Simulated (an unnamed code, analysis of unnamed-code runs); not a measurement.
# The complex V_Si-V_Si in Si (Fd-3m) at charge 0, part 2 of 2

Aim: the structure, spin and electronic states of V_Si-V_Si in Si (Fd-3m) with charge 0. The model is a cell of 64 host atoms with 2 Si taken out.

unnamed code; plane-wave PAW DFT, HSE06; relaxation and single points of a defect supercell.

So far: Set-up; Relaxing the atoms, HSE06.

In doubt: a hybrid run on one k-point, which bears on gaps, levels and energies.

## (3) Single point

Level of this step: plane-wave PAW DFT, HSE06; single point of a neutral defect supercell on the structure relaxed with HSE06 (unnamed code).

This run also reports how far each state near the gap is spread.

q0.point/input.yaml

```yaml
crystal:
  checkpoint: "../q0.relax_smeared.run"
  host: checkpoint
basis:
  ecutwfc: 420
  xc_grid: 2
hamiltonian:
  xc: hse06
kpoints:
  mp_grid: { grid: [1, 1, 1] }
scf:
  occupations: { method: fermi_dirac, width: 0.01 }
  max_iter: 100
output:
  forces: true
  eigenvalues: true
  charged_corrections:
    epsilon: 13.23
    static_epsilon: 13.23
    defect_position: [0.4375, 0.4375, 0.5625]
  eigenstates: { localisation: true }
  populations: true
  write_density: true
  write_potential: true
  volumetric_format: npy
checkpoint:
  read: "../q0.relax_smeared.run"
  write: "../q0.point.run"
  compress: false
  write_wavefunctions: false
  write_every: 100000
```

Started as:

```console
> dft run input.yaml --threads 4 --pin off --max-ram 11304MiB --backend cpu --events-out ev --progress --plain --runs-dir out
```

Numbers of over 12 decimals in the logs are rounded to 6 here.

Log:

```text
[...]
crystal.checkpoint: the structure is that of <dir>, a `relax` run, at its step 6: its result, under hse06 at a charge of 0 e; 62 atoms read, 0 with a starting moment; crystal.structure_sha256 for this input is
[...]
Crystal: 62 atoms, lattice volume = 1282.799 Å³
Basis set: ecut = 420 eV, 25173 PW (Γ), exchange–correlation on 150×150×150 points (8 copies of the dense FFT grid, shifted against one another)
Bands: 186, of which v1, the nominal top of the filled ones, is band 124 counted from 1 (123 counted from 0)
Symmetry: 1 space group operations
[...]
k-points: 1
[...]
Stability of the state it starts from, as read at its close in the unpolarized treatment: not read, because the functional holds exact exchange (a hybrid, or Hartree-Fock), whose exchange loop this test does not read (fock_operator)
[...]
Frozen-core exchange: fock
[...]
SCF iter   3: F=-39439.086437 eV  HF=-39439.086437 eV  |F-HF|=5.75e-10  |Δ(HF+E_count)|=   4.44e-8  Δρ=2.99e-7  dr2=2.66e-9  ethr=1.00e-12  ⟨swp⟩=4.0  Hψ=712  notcnv=0
SCF 1 converged in 3 iterations: F = -39439.086437 eV  dr2 = 2.66e-9
[...]
hybrid outer 1: dexx = +1.139e-9 eV, tail = 3.28e-9 eV
[...]
SCF iter   1: F=—  HF=-39439.086437 eV  |F-HF|=—  |Δ(HF+E_count)|=         —  Δρ=3.05e-7  dr2=1.81e-9  ethr=6.60e-12  ⟨swp⟩=9.0  Hψ=564  notcnv=0
[...]
SCF iter   4: F=-39439.086437 eV  HF=-39439.086437 eV  |F-HF|=2.04e-10  |Δ(HF+E_count)|=  6.55e-11  Δρ=7.65e-8  dr2=2.94e-10  ethr=1.00e-12  ⟨swp⟩=2.0  Hψ=310  notcnv=0
SCF 2 converged in 4 iterations: F = -39439.086437 eV  dr2 = 2.94e-10
[...]
Free energy (F): -39439.086437 eV
[...]
Internal energy: -39439.086437 eV  (E = F + TS)
E sigma→0 (E₀):  -39439.086437 eV
Entropy (-TS):   -0.000000 eV (-0.000 meV/atom)
Fermi energy:    6.140848 eV
[...]
--- Forces (eV/Å), atoms counted from 1 ---
  atom   1  Si    -0.00033929     0.00005641     0.00050535
  atom   2  Si    -0.00022943    -0.00080484    -0.00050912
  [... 4 atoms left out ...]
  atom   7  Si    -0.00185264     0.00251913     0.00133543
  [... 4 atoms left out ...]
  atom  12  Si    -0.00295744    -0.00688418    -0.00735946
  [... 9 atoms left out ...]
  atom  22  Si    -0.00492687     0.00429624    -0.00363508
  [... 3 atoms left out ...]
  atom  26  Si     0.00062070     0.00129847     0.00189308
  atom  27  Si     0.00063627    -0.00174086    -0.00120201
  [... 9 atoms left out ...]
  atom  37  Si    -0.00119085     0.00602424     0.00564851
  [... 3 atoms left out ...]
  atom  41  Si     0.00169282    -0.00424368     0.00261245
  [... 1 atom left out ...]
  atom  43  Si     0.00156140    -0.00118962    -0.00129394
  atom  44  Si     0.00028745     0.00083331    -0.00050696
  [... 14 atoms left out ...]
  atom  59  Si     0.00098749    -0.00435350    -0.00351958
  [... 3 atoms left out ...]
  max |Σ_I F_I| component: 1.24e-5 eV/Å
--- Band table (eV) ---
[...]
--- Löwdin populations: 62 sites ---
  site symbol       q [e]
     0     Si      3.9584
     1     Si      3.9492
  [... 4 atoms left out ...]
     6     Si      3.9506
  [... 4 atoms left out ...]
    11     Si      4.0395
  [... 9 atoms left out ...]
    21     Si      4.0354
  [... 3 atoms left out ...]
    25     Si      3.9292
    26     Si      3.9505
  [... 9 atoms left out ...]
    36     Si      3.9285
  [... 3 atoms left out ...]
    40     Si      4.0356
  [... 1 atom left out ...]
    42     Si      3.9512
    43     Si      3.9504
  [... 14 atoms left out ...]
    58     Si      4.0384
  [... 3 atoms left out ...]
  spilling = 0.009836 (of n_electrons = 248.000000)
```

The job ended after 62 s (4 threads of Arm Neoverse V1, shared host; peak memory 2.2 GiB; 3.9 min of CPU time).

From eigenstates.tsv, first k-point; energies on the run's zero. The participation number counts the atoms that a state is spread over, of 62; bands count from 0.

| spin | band | energy (eV) | occupation | participation | largest share on | share |
| --- | --- | --- | --- | --- | --- | --- |
| both | 118 | 4.298 | 2.00 | 47.5 | Si13 | 0.03 |
| both | 119 | 4.339 | 2.00 | 43.8 | Si44 | 0.04 |
| both | 120 | 5.191 | 2.00 | 51.6 | Si59 | 0.03 |
| both | 121 | 5.199 | 2.00 | 51.6 | Si31 | 0.03 |
| both | 122 | 5.446 | 2.00 | 60.6 | Si8 | 0.02 |
| both | 123 | 5.980 | 2.00 | 15.4 | Si59 | 0.12 |
| both | 124 | 6.302 | 0.00 | 17.7 | Si37 | 0.14 |
| both | 125 | 6.899 | 0.00 | 22.9 | Si59 | 0.10 |
| both | 126 | 6.907 | 0.00 | 43.0 | Si26 | 0.07 |
| both | 127 | 6.982 | 0.00 | 51.5 | Si59 | 0.04 |
| both | 128 | 6.987 | 0.00 | 58.2 | Si39 | 0.03 |

Under HSE06 at the zone centre alone, the highest filled state is spread over 15 of 62 atoms, and the lowest empty one, 0.32 eV above it, is spread over 18 of 62 atoms.

Löwdin populations of the atoms near the centre, and their excess over far atoms of the same element, which can also hold differences between inequivalent host sites (the log counts sites from 0):

| atom | distance from the centre (Å) | electrons | excess |
| --- | --- | --- | --- |
| Si26 | 2.85 | 3.929 | -0.026 |
| Si37 | 2.85 | 3.929 | -0.027 |
| Si12 | 2.89 | 4.040 | 0.084 |
| Si41 | 2.90 | 4.036 | 0.080 |
| Si22 | 2.90 | 4.035 | 0.080 |
| Si59 | 2.91 | 4.038 | 0.083 |
| Si7 | 3.91 | 3.951 | -0.005 |
| Si44 | 3.91 | 3.950 | -0.005 |

Electrostatic potential energy in the ac plane at fractional y = 0.438, through the centre. With pseudopotentials it is smooth inside the atoms' cores, unlike the true potential.

Ten even steps from '0' (-22 eV) to '9' (11 eV), each cell a mean:
```
1467889999998742257788999999862
6665568999999876665457899999876
8752147899999998862015889999998
9863357778899999873126778899999
9887676335789999987666545789999
9998873001589999999886202589999
9999873001589999999986313678889
9999986446799999999998766654578
9999998888999999999999887610268
8899999999999999999999998631367
5678999999999999999999998876665
0368999999999999999999999988751
1467889999999999987778999999852
6665468999999999862136899999876
8740037899999999740004789999998
9752147788999999851015788899999
9876666556899999876566656789999
9998874004789999998886313689999
9999875225778899999987434677889
9999987666655689999998777654578
9999999887300578999999887510268
8889999987412577889999998621367
4678999998766764568999998866665
0368999999888730157899999988751
```
Columns run along a (10.9 Å; values clipped at the 3rd and 97th percentile), rows up along c (10.9 Å).

Valence density in the ac plane at fractional y = 0.438, through the centre. It is the smooth field of the valence electrons, not physical close to the nuclei.

Ten even steps from '_' (0.01 e/Å³) to '@' (0.57 e/Å³), each cell a mean:
```
##%%%%**--::..________..::--++**%%@@##++--....________..--==++
**%%@@%%++--::..________..::--++##@@@@##++--::..________..::==
--++####**++==--....______....--==####****++==::..________..::
..--==++##%%##**==::....______..::==++**%%@@##==::....______..
__..::==**%%@@%%**==--....______..::--++%%@@@@**==--::..______
____..::==**%%##++++==::..________....--++####****++==::..____
______..::==++++==++==::..____________..::==++**%%@@##==::..__
________..::--======::..________________..::--++%%@@@@**==--..
::..______....::::::..____________________..::--++####****++--
==::..________....__________________________....::==++**%%%%**
**==::..________________________________________..::--**%%@@%%
****++--....________________________........______..::--++####
##%%%%**--::..__________________..::------::..________..--==++
**@@@@%%++--::..______________..::--==++====::..________..::==
==**####****++--..____________..--======****==::..________..::
::--==++##@@%%++--::..________..::==++**%%@@##==::..________..
....::==##@@@@%%++--::..______....::==**%%@@%%**==::..________
____..::==**####**++==::....______..::--++**##****++--::..____
______..::--==**##@@##++--....________..::--++**%%%%**==::..__
________....--==##@@@@##++--::..________..::--++%%@@%%**==--..
::..________..::==####****++==::..________....--++####****++--
==::..________..::--++**##@@##++--....________..::==++##%%%%**
**==::..________..::--++##@@@@##++--::..________..::==**%%@@%%
****++--....________..::==**##******==::..________..::--++####
```
Columns run along a (10.9 Å), rows up along c (10.9 Å).

## (4) Outcome

| Item | Value |
| --- | --- |
| charge | 0 |
| total moment | none, the run has no spin polarisation |
| energy over the lowest state of this charge, uncorrected | 0.19 eV |
| energy gained in the first finished relaxation of this state as set up | 1.27 eV, from the randomly displaced start |
| largest displacement from the ideal sites | 0.19 Å |
| atoms nearest to the centre | Si 2.85, Si 2.85, Si 2.89, Si 2.90, Si 2.90, Si 2.91 Å |
| highest filled state at the first k-point | spread over 15 of 62 atoms |
| lowest empty state at the first k-point | 0.32 eV above it, spread over 18 of 62 atoms |

What this shows: At charge 0 the cell relaxes by 1.27 eV from its start (a figure that depends in part on that start) in its first finished relaxation; after the last one (HSE06) atoms stand up to 0.19 Å from the ideal sites; at the first k-point the highest filled state is spread over 15 of 62 atoms and the lowest empty one lies 0.32 eV above it. Another run of this charge, with another spin or start, lies 0.19 eV lower under HSE06 at the zone centre alone, a margin that sampling or further relaxation can turn. The energy fell by 1.266 eV from the randomly displaced start; against the sites as typed, Si26 ends farthest off, by 0.19 Å, once the mean shift is taken out. What this leaves open: sampling at the zone centre alone can move energies of charged and open-shell states by tenths of an eV or more in cells of this size.

[Logs are printed without paths, hosts, clocks, repeated set-up lines and the standing remarks that a program may print on its own settings, such as how far it seeks lower states.]

[Hosts, paths, dates, database ids (printed as entryN), source tags and the programs' standing remarks are cut or masked in the printed files.]

[A defect's name tells the site on which it was built; relaxed atoms can leave that site.]

[For some hosts the program warned that the k-mesh of the response run may be too coarse for force constants and the static dielectric constant; such warnings are not shown here.]
